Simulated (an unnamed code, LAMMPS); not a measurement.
# Li+ triflate in propylene carbonate and dimethoxyethane at 370 K (166 atoms): cheaper and dearer calculations compared, part 2 of 3

One fixed geometry of Li+ triflate in propylene carbonate and dimethoxyethane at 370 K (166 atoms) is solved on a ladder of settings. A setting counts as converged where the r.m.s. difference of forces stays under 1 % of the r.m.s. force.

unnamed code; Kohn-Sham DFT, PBE+D4, PAW (set soft_2), plane waves.

The cell: 42 C, 30 O, 84 H, 2 S, 6 F and 2 Li. The network of contacts between molecules at the start is that of the classical potential that made the cell. The density was typed from a rule of thumb and may lie off the real one at this temperature. Only the Γ point is sampled in the main run, in a cell whose shortest periodic width is 12 Å.

So far. Step 4 (K-mesh 2×2×2): Forces differ from the reference by 0.39 meV/Å r.m.s., 0.036 % of their size, well within a tolerance of 1 %; the energy by +0.11 meV/atom and the gap by -0.0075 eV. It took 3.2 min and 10 cycles; the reference's time can't be set against it, since the two runs asked for unlike analyses. Step 5 (Dispersion off): Forces differ from the reference by 6.5 meV/Å r.m.s., 0.60 % of their size; the pressure by +0.56 GPa.

### Step 6. Cutoff 250 eV

A lower cutoff means fewer plane waves; the question is what that does to the forces. It goes from 420 to 250 eV.

This step: Kohn-Sham DFT, PBE+D4, PAW (set soft_2), plane waves (unnamed code).

input.yaml reads:

```yaml
crystal:
  lattice:
    - [12.46975, 0.0, 0.0]
    - [0.0, 12.46975, 0.0]
    - [0.0, 0.0, 12.46975]
  atoms:
    [... the 166 atom lines of step 3 ...]
kpoints:
  mp_grid: { grid: [1, 1, 1] }
hamiltonian:
  xc: pbe
  dispersion: d4
scf:
  occupations: { method: fixed }
output:
  forces: true
  stress: true
  populations: true
  dos:
    method: { smearing: { sigma: 0.1 } }
    de: 0.1
    projected: { site_lists: { C: [C], F: [F], H: [H], Li: [Li], O: [O] } }
  eigenvalues: true
basis:
  ecutwfc: "250 eV"
```

The run is started by

```sh
> dft run input.yaml --threads 8 --pin off --max-ram 15872MiB --backend cpu --events-out ev --progress --plain --runs-dir out
```

Numbers of over 12 decimals in the logs are rounded to 6 here.

Output:

```text
Warning: basis.ecutwfc = 250 eV is below the records' recommended 420 eV, and the density's cutoff is lower with it unless basis.ecutrho_ratio is high enough to keep the records' density cutoff: compare with a run at a higher cutoff
[...]
Crystal: 166 atoms, lattice volume = 1938.980 Å³
Basis set: ecut = 250 eV, 17365 PW (Γ), exchange–correlation on 144×144×144 points (8 copies of the dense FFT grid, shifted against one another)
Bands: 412, of which v1, the nominal top of the filled ones, is band 246 counted from 1 (245 counted from 0)
Symmetry: 1 space group operations
[...]
k-points: 1
[...]
SCF iter   1: F=—  HF=-35848.595295 eV  |F-HF|=—  |Δ(HF+E_count)|=         —  Δρ=3.73e-2  dr2=7.69e0  ethr=1.77e-3  ⟨swp⟩=4.0  Hψ=1521  notcnv=0  defer=163
[...]
SCF iter  11: F=-35846.704676 eV  HF=-35846.704676 eV  |F-HF|=1.03e-8  |Δ(HF+E_count)|=   2.70e-8  Δρ=1.34e-6  dr2=4.07e-8  ethr=2.03e-11  ⟨swp⟩=15.0  Hψ=2991  notcnv=0
SCF 1 converged in 11 iterations: F = -35846.704676 eV  dr2 = 4.07e-8
[...]
SCF converged after 11 iterations
Free energy (F): -35846.704676 eV
[...]
Internal energy: -35846.704676 eV  (E = F + TS)
E sigma→0 (E₀):  -35846.704676 eV
Fermi energy:    -0.890501 eV
[...]
--- Forces (eV/Å), atoms counted from 1 ---
  atom   1  C     -1.39727680     0.71814356     1.91845769
  atom   2  O     -0.20905747    -0.72505129    -0.77449565
  atom   3  C     -0.25278847    -1.12467046     1.82461114
  atom   4  C     -1.74480598    -0.48672507     0.14217019
  atom   5  O     -0.01628029    -0.21539668     0.55230948
  atom   6  C      1.56992833     1.46072175     1.22991254
  atom   7  H      1.13048383     0.46999266     0.14198057
  atom   8  H      0.57653264    -0.15651855     0.14852545
  atom   9  H     -1.50559225    -0.83237817    -2.14185664
  atom  10  H      1.02451336     0.65440489    -0.93930545
  atom  11  H      0.35825510     0.38017318     0.86799167
  atom  12  H      0.19182008     0.17479249    -0.45869159
  atom  13  H     -0.45977881     0.07826167    -0.71460707
  atom  14  H     -0.18255386     0.39367166    -0.26890497
[...]
atom 165  Li    -0.08663552    -0.11790427     0.15455689
  atom 166  Li    -0.75645932    -0.64514620    -0.47624630
  max |Σ_I F_I| component: 2.61e-4 eV/Å
--- Stress (GPa, compression-positive) ---
        3.439532      -0.212264       0.795815
       -0.212264       3.102100       0.057718
        0.795815       0.057717       3.847717
  P = ⅓ Tr σ = 3.4631 GPa (34.631 kbar)
--- Band table (eV) ---
[...]
--- Löwdin populations: 166 sites ---
  site symbol       q [e]
     0      C      4.2554
     1      O      6.3604
     2      C      4.0538
[...]
165     Li      2.2167
  spilling = 0.013785 (of n_electrons = 492.000000)
```

Wall time 13 s (8 threads of AMD EPYC 7R43, shared host); peak memory 1.5 GiB.

The program notes that the cutoff lies under the one recommended for these potentials.

Forces differ from the reference by 330 meV/Å r.m.s., 30 % of their size, far over a tolerance of 1 %; the energy by +635 meV/atom, the pressure by +2.2 GPa and the gap by +0.033 eV. The setting is coarser than the default on purpose.

### Step 7. Functional LDA (no dispersion)

LDA has no gradient correction and tends to overbind. Besides, the dispersion term is dropped.

This step: Kohn-Sham DFT, LDA, PAW (set soft_2), plane waves (unnamed code).

input.yaml, the sections that differ from step 6:

```yaml
hamiltonian:
  xc: lda
output:
  forces: true
  stress: true
  populations: true
  dos:
    method: { smearing: { sigma: 0.08 } }
    de: 0.1
    projected: { site_lists: { C: [C], F: [F], H: [H], Li: [Li], O: [O] } }
  eigenvalues: true
# crystal, kpoints, scf: as in step 6
# basis: removed
```

Output:

```text
[...]
Crystal: 166 atoms, lattice volume = 1938.980 Å³
Basis set: ecut = 420 eV, 37993 PW (Γ)
Bands: 412, of which v1, the nominal top of the filled ones, is band 246 counted from 1 (245 counted from 0)
Symmetry: 1 space group operations
[...]
k-points: 1
[...]
SCF iter   1: F=—  HF=-35057.519896 eV  |F-HF|=—  |Δ(HF+E_count)|=         —  Δρ=9.69e-3  dr2=1.42e0  ethr=1.77e-3  ⟨swp⟩=4.0  Hψ=1529  notcnv=0  defer=164
[...]
SCF iter  10: F=—  HF=-35057.044406 eV  |F-HF|=—  |Δ(HF+E_count)|=   1.32e-6  Δρ=3.25e-6  dr2=2.41e-7  ethr=2.47e-10  ⟨swp⟩=2.0  Hψ=485  notcnv=0  defer=162
SCF iter  11: F=-35057.044407 eV  HF=-35057.044407 eV  |F-HF|=2.08e-8  |Δ(HF+E_count)|=   3.20e-7  Δρ=2.12e-6  dr2=8.63e-8  ethr=2.03e-11  ⟨swp⟩=18.0  Hψ=3131  notcnv=0
SCF 1 converged in 11 iterations: F = -35057.044407 eV  dr2 = 8.63e-8
[...]
SCF converged after 11 iterations
Free energy (F): -35057.044407 eV
[...]
Internal energy: -35057.044407 eV  (E = F + TS)
E sigma→0 (E₀):  -35057.044407 eV
Fermi energy:    -1.113782 eV
[...]
Σ components = -35057.044407   (vs F -35057.044407, Δ=0.00e0)
--- Forces (eV/Å), atoms counted from 1 ---
  atom   1  C     -1.00772691    -0.81963115     2.65697926
  atom   2  O      0.37617963     0.90637806     0.15222471
  atom   3  C     -0.86952652    -1.89916976     0.83109018
  atom   4  C     -0.91119816     0.31928672     1.01716215
[...]
atom 166  Li    -0.69779685    -0.58989058    -0.46228545
  max |Σ_I F_I| component: 3.19e-4 eV/Å
--- Stress (GPa, compression-positive) ---
       -0.743440       0.546085       0.393792
        0.546085      -1.207990       0.356242
        0.393792       0.356242      -0.823282
  P = ⅓ Tr σ = -0.9249 GPa (-9.249 kbar)
--- Band table (eV) ---
[...]
--- Löwdin populations: 166 sites ---
  site symbol       q [e]
     0      C      4.2971
     1      O      6.3348
     2      C      4.0867
[...]
165     Li      2.2373
  spilling = 0.013349 (of n_electrons = 492.000000)
```

It took 23 s on 8 threads; peak memory 2.5 GiB.

Keys that differ from the reference: hamiltonian.dispersion removed and hamiltonian.xc = "lda".

Forces differ from the reference by 311 meV/Å r.m.s., 29 % of their size; the pressure by -2.2 GPa and the gap by -0.17 eV.

### Step 8. Own harder PAW set (1050 eV)

Another set of potentials is tried, to see how much of the result hangs on them. Both sets freeze the same number of core electrons. Besides, the cutoff goes from 420 to 1050 eV.

This step: Kohn-Sham DFT, PBE+D4, PAW (dft set), plane waves (unnamed code).

Edit input.yaml of step 7 so:

```diff
@@ -10,3 +10,5 @@
 hamiltonian:
-  xc: lda
+  xc: pbe
+  dispersion: d4
+  pseudopotentials: { kind: paw, source: dft }
 scf:
@@ -18,3 +20,3 @@
   dos:
-    method: { smearing: { sigma: 0.08 } }
+    method: { smearing: { sigma: 0.1 } }
     de: 0.1
```

Output:

```text
[...]
Crystal: 166 atoms, lattice volume = 1938.980 Å³
Basis set: ecut = 1050 eV, 149781 PW (Γ), exchange–correlation on 300×300×300 points (8 copies of the dense FFT grid, shifted against one another)
Bands: 412, of which v1, the nominal top of the filled ones, is band 246 counted from 1 (245 counted from 0)
Symmetry: 1 space group operations
[...]
k-points: 1
[...]
SCF iter   1: F=—  HF=-36122.818039 eV  |F-HF|=—  |Δ(HF+E_count)|=         —  Δρ=2.27e-1  dr2=2.39e3  ethr=3.10e-3  ⟨swp⟩=5.0  Hψ=1727  notcnv=0  defer=155
[...]
SCF iter  16: F=—  HF=-35952.419843 eV  |F-HF|=—  |Δ(HF+E_count)|=   3.52e-7  Δρ=4.04e-6  dr2=2.71e-7  ethr=2.11e-10  ⟨swp⟩=3.0  Hψ=520  notcnv=0  defer=164
SCF iter  17: F=-35952.419843 eV  HF=-35952.419843 eV  |F-HF|=4.27e-8  |Δ(HF+E_count)|=   8.46e-8  Δρ=1.73e-6  dr2=5.49e-8  ethr=2.03e-11  ⟨swp⟩=24.0  Hψ=4510  notcnv=0
SCF 1 converged in 17 iterations: F = -35952.419843 eV  dr2 = 5.49e-8
[...]
SCF converged after 17 iterations
Free energy (F): -35952.419843 eV
[...]
Internal energy: -35952.419843 eV  (E = F + TS)
E sigma→0 (E₀):  -35952.419843 eV
Fermi energy:    -0.934208 eV
[...]
Σ components = -35952.419843   (vs F -35952.419843, Δ=0.00e0)
--- Forces (eV/Å), atoms counted from 1 ---
  atom   1  C     -1.26540364    -0.00402046     2.29934662
  atom   2  O      0.14275434     0.24509819    -0.21914388
  atom   3  C     -0.70344943    -1.40588050     1.29740780
  atom   4  C     -1.26245687    -0.28614179     0.69914801
[...]
atom 166  Li    -0.79405523    -0.64095876    -0.48425367
  max |Σ_I F_I| component: 4.93e-5 eV/Å
--- Stress (GPa, compression-positive) ---
        1.427730       0.092515       0.612366
        0.092515       0.930958       0.130779
        0.612366       0.130779       1.617609
  P = ⅓ Tr σ = 1.3254 GPa (13.254 kbar)
--- Band table (eV) ---
[...]
--- Löwdin populations: 166 sites ---
  site symbol       q [e]
     0      C      4.2352
     1      O      6.3531
     2      C      4.0442
[...]
165     Li      2.2245
  spilling = 0.014245 (of n_electrons = 492.000000)
```

Elapsed: 2.3 min, on 8 threads; peak memory 9.6 GiB.

Keys that differ from the reference: hamiltonian.pseudopotentials.kind = "paw" and hamiltonian.pseudopotentials.source = "dft".

Forces differ from the reference by 11 meV/Å r.m.s., 1.0 % of their size; the pressure by +0.025 GPa. It took 2.3 min and 17 cycles; the reference's time can't be set against it, since the two runs asked for unlike analyses.

### Step 9. Functional r2SCAN+D4 (500 eV)

The meta-GGA r2SCAN uses the kinetic energy density as well as the density and its gradient. Besides, the parameters of the dispersion term change with the functional and the cutoff goes from 420 to 500 eV.

This step: Kohn-Sham DFT, r2SCAN+D4, PAW (set soft_2), plane waves (unnamed code).

Edit input.yaml of step 8 so:

```diff
@@ -10,5 +10,4 @@
 hamiltonian:
-  xc: pbe
+  xc: r2scan
   dispersion: d4
-  pseudopotentials: { kind: paw, source: dft }
 scf:
```

Output:

```text
[...]
Crystal: 166 atoms, lattice volume = 1938.980 Å³
Basis set: ecut = 500 eV, 49173 PW (Γ), exchange–correlation on 384×384×384 points (64 copies of the dense FFT grid, shifted against one another)
Bands: 412, of which v1, the nominal top of the filled ones, is band 246 counted from 1 (245 counted from 0)
Symmetry: 1 space group operations
[...]
k-points: 1
[...]
SCF iter   1: F=—  HF=-36034.674760 eV  |F-HF|=—  |Δ(HF+E_count)|=         —  Δρ=9.01e-3  dr2=1.63e0  dr2_τ=1.26e1  ethr=1.77e-3  ⟨swp⟩=5.0  Hψ=1539  notcnv=0  defer=164
[...]
SCF iter  10: F=—  HF=-36033.132630 eV  |F-HF|=—  |Δ(HF+E_count)|=   3.02e-6  Δρ=3.27e-6  dr2=2.17e-7  dr2_τ=2.36e-8  ethr=1.92e-10  ⟨swp⟩=2.0  Hψ=489  notcnv=0  defer=164
SCF iter  11: F=-36033.132631 eV  HF=-36033.132631 eV  |F-HF|=1.00e-7  |Δ(HF+E_count)|=   5.02e-7  Δρ=1.06e-6  dr2=2.77e-8  dr2_τ=3.17e-9  ethr=2.03e-11  ⟨swp⟩=18.0  Hψ=3259  notcnv=0
SCF 1 converged in 11 iterations: F = -36033.132631 eV  dr2 = 2.77e-8
[...]
SCF converged after 11 iterations
Free energy (F): -36033.132631 eV
[...]
Internal energy: -36033.132631 eV  (E = F + TS)
E sigma→0 (E₀):  -36033.132631 eV
Fermi energy:    -1.315778 eV
[...]
Σ components = -36033.132631   (vs F -36033.132631, Δ=0.00e0)
--- Forces (eV/Å), atoms counted from 1 ---
  atom   1  C     -1.34817030     0.10180181     2.24530831
  atom   2  O      0.28359147     0.47678222    -0.09611956
  atom   3  C     -0.70613020    -1.32081308     1.28129911
  atom   4  C     -1.26677531    -0.46861350     0.75908946
[...]
atom 166  Li    -0.79521428    -0.63030251    -0.48651908
  max |Σ_I F_I| component: 3.05e-4 eV/Å
--- Stress (GPa, compression-positive) ---
       -0.219223       0.242683       0.700845
        0.242684      -0.946162       0.175386
        0.700846       0.175388      -0.349971
  P = ⅓ Tr σ = -0.5051 GPa (-5.051 kbar)
--- Band table (eV) ---
[...]
--- Löwdin populations: 166 sites ---
  site symbol       q [e]
     0      C      4.2438
     1      O      6.3630
     2      C      4.0455
[...]
165     Li      2.2152
  spilling = 0.014283 (of n_electrons = 492.000000)
```

It took 49 s on 8 threads; peak memory 5.6 GiB.

Forces differ from the reference by 187 meV/Å r.m.s., 17 % of their size; the pressure by -1.8 GPa and the gap by +0.56 eV. It took 49 s and 11 cycles; the reference's time can't be set against it, since the two runs asked for unlike analyses.

### Step 10. Support functions high

The cell is solved in localised support functions.

This step: Kohn-Sham DFT, PBE+D4, PAW (set soft_2), localised support functions (high) (unnamed code).

input.yaml, the sections that differ from step 9:

```yaml
hamiltonian:
  xc: pbe
  dispersion: d4
scf:
  occupations: { method: fixed }
  eigensolver: { kind: { support_functions: { accuracy: high } } }
  max_iter: 150
output:
  forces: true
  stress: true
  populations: true
  dos:
    method: { smearing: { sigma: 0.15 } }
    de: 0.1
    projected: { site_lists: { C: [C], F: [F], H: [H], Li: [Li], O: [O] } }
  eigenvalues: true
# crystal, kpoints: as in step 9
```

Output:

```text
Warning: scf.eigensolver.kind.support_functions: disabling space-group detection — the functions' gradient is summed over unrotated k-points, so no spatial operation reduces the k-mesh or symmetrises the density; time reversal is kept, so that k and −k are solved as one point where they differ and the mesh holds both, and exact exchange and, on two spinor components, a DFT+U term hold to it where the run has them: [...]
Warning: basis.ecutwfc = 795 eV, auto-derived: no grid that the accuracy of the support functions lays serves the files at the lower one that their records recommend; a deck with other species or settings can derive another value
settings of this run that can trade accuracy for cost: scf.eigensolver.kind.support_functions [...]
Engine: dft, x86_64-unknown-linux-gnu
Pseudopotentials: kind: paw
Pseudopotential: C, paw, valence charge 4, recommended cutoff 420 eV (normal), C.paw
Pseudopotential: O, paw, valence charge 6, recommended cutoff 420 eV (normal), O.paw
Pseudopotential: H, paw, valence charge 1, recommended cutoff 420 eV (normal), H.paw
Pseudopotential: S, paw, valence charge 6, recommended cutoff 420 eV (normal), S.paw
Pseudopotential: F, paw, valence charge 7, recommended cutoff 420 eV (normal), F.paw
Pseudopotential: Li, paw, valence charge 3, recommended cutoff 420 eV (normal), Li.paw
[... 5 lines on functional and potentials left out ...]
Error: memory limit exceeded: the `scf loop` phase needs 18.11 GiB against the run's memory maximum of 15.50 GiB; largest carriers: support functions 12.05 GiB, kept support functions 2.25 GiB, density mixer 1.20 GiB, ion tables 0.94 GiB, unmodelled-tail allowance 0.47 GiB; [...]
with nothing else changed it takes a maximum of at least 18.11 GiB, with nothing to spare, and 19.92 GiB leaves up to a tenth: --max-ram 19.92GiB where that set the maximum, else more of the term that did, and with no share typed, where 19.92 GiB is over 0.88 of the host's memory or its container's limit, [...]
```

Elapsed: 8 s, on 8 threads; peak memory 1.1 GiB.

The run ended with an error.

The program's message: “Error: memory limit exceeded: the `scf loop` phase needs 18.11 GiB against the run's memory maximum of 15.50 GiB; largest carriers: support functions 12.05 GiB, kept support functions 2.25 GiB, densit …”

The refusal is over memory: the job needs 18.11 GiB where 15.50 GiB were allowed.

### Step 11. Support functions high

After the refusal for memory the run is tried again with basis.xc_grid typed, in the hope of saving memory. Against the reference, the basis becomes support functions and the exchange-correlation grid changes.

Edit input.yaml of step 10 so:

```diff
@@ -25 +25,3 @@
   eigenvalues: true
+basis:
+  xc_grid: 1
```

Output:

```text
Warning: scf.eigensolver.kind.support_functions: disabling space-group detection — the functions' gradient is summed over unrotated k-points, so no spatial operation reduces the k-mesh or symmetrises the density; time reversal is kept, so that k and −k are solved as one point where they differ and the mesh holds both, and exact exchange and, on two spinor components, a DFT+U term hold to it where the run has them: [...]
Warning: basis.ecutwfc = 795 eV, auto-derived: no grid that the accuracy of the support functions lays serves the files at the lower one that their records recommend; a deck with other species or settings can derive another value
Warning: support functions under the default level of basis.xc_grid: at basis.xc_grid: 1 exchange and correlation are summed on fewer points, where forces can miss the bounds of the functions' level; take no difference of energies between a run at 1 and one at another level, and run at basis.xc_grid: [...]
settings of this run that can trade accuracy for cost: scf.eigensolver.kind.support_functions [...]
Engine: dft, x86_64-unknown-linux-gnu
Pseudopotentials: kind: paw
Pseudopotential: C, paw, valence charge 4, recommended cutoff 420 eV (normal), C.paw
Pseudopotential: O, paw, valence charge 6, recommended cutoff 420 eV (normal), O.paw
Pseudopotential: H, paw, valence charge 1, recommended cutoff 420 eV (normal), H.paw
Pseudopotential: S, paw, valence charge 6, recommended cutoff 420 eV (normal), S.paw
Pseudopotential: F, paw, valence charge 7, recommended cutoff 420 eV (normal), F.paw
Pseudopotential: Li, paw, valence charge 3, recommended cutoff 420 eV (normal), Li.paw
[... 5 lines on functional and potentials left out ...]
Error: memory limit exceeded: the `scf loop` phase needs 18.01 GiB against the run's memory maximum of 15.50 GiB; largest carriers: support functions 12.05 GiB, kept support functions 2.25 GiB, density mixer 1.20 GiB, iteration grids 0.76 GiB, ion tables 0.58 GiB; wavefunction blocks cannot be spilled: a run on support functions holds no wavefunction block
with nothing else changed it takes a maximum of at least 18.02 GiB, with nothing to spare, and 19.82 GiB leaves up to a tenth: --max-ram 19.82GiB where that set the maximum, else more of the term that did, and with no share typed, where 19.82 GiB is over 0.88 of the host's memory or its container's limit, [...]
```

Elapsed: 8.3 s, on 8 threads; peak memory 1 GiB.

The run ended with an error.

The program's message: “Error: memory limit exceeded: the `scf loop` phase needs 18.01 GiB against the run's memory maximum of 15.50 GiB; largest carriers: support functions 12.05 GiB, kept support functions 2.25 GiB, densit …”

The refusal is over memory: the job needs 18.01 GiB where 15.50 GiB were allowed.

[end of part 2 of 3]

[Logs are printed without paths, hosts, clocks, repeated set-up lines and the standing remarks that a program may print on its own settings, such as how far it seeks lower states.]

[Hosts, paths, dates, database ids (printed as entryN), source tags and the programs' standing remarks are cut or masked in the printed files.]
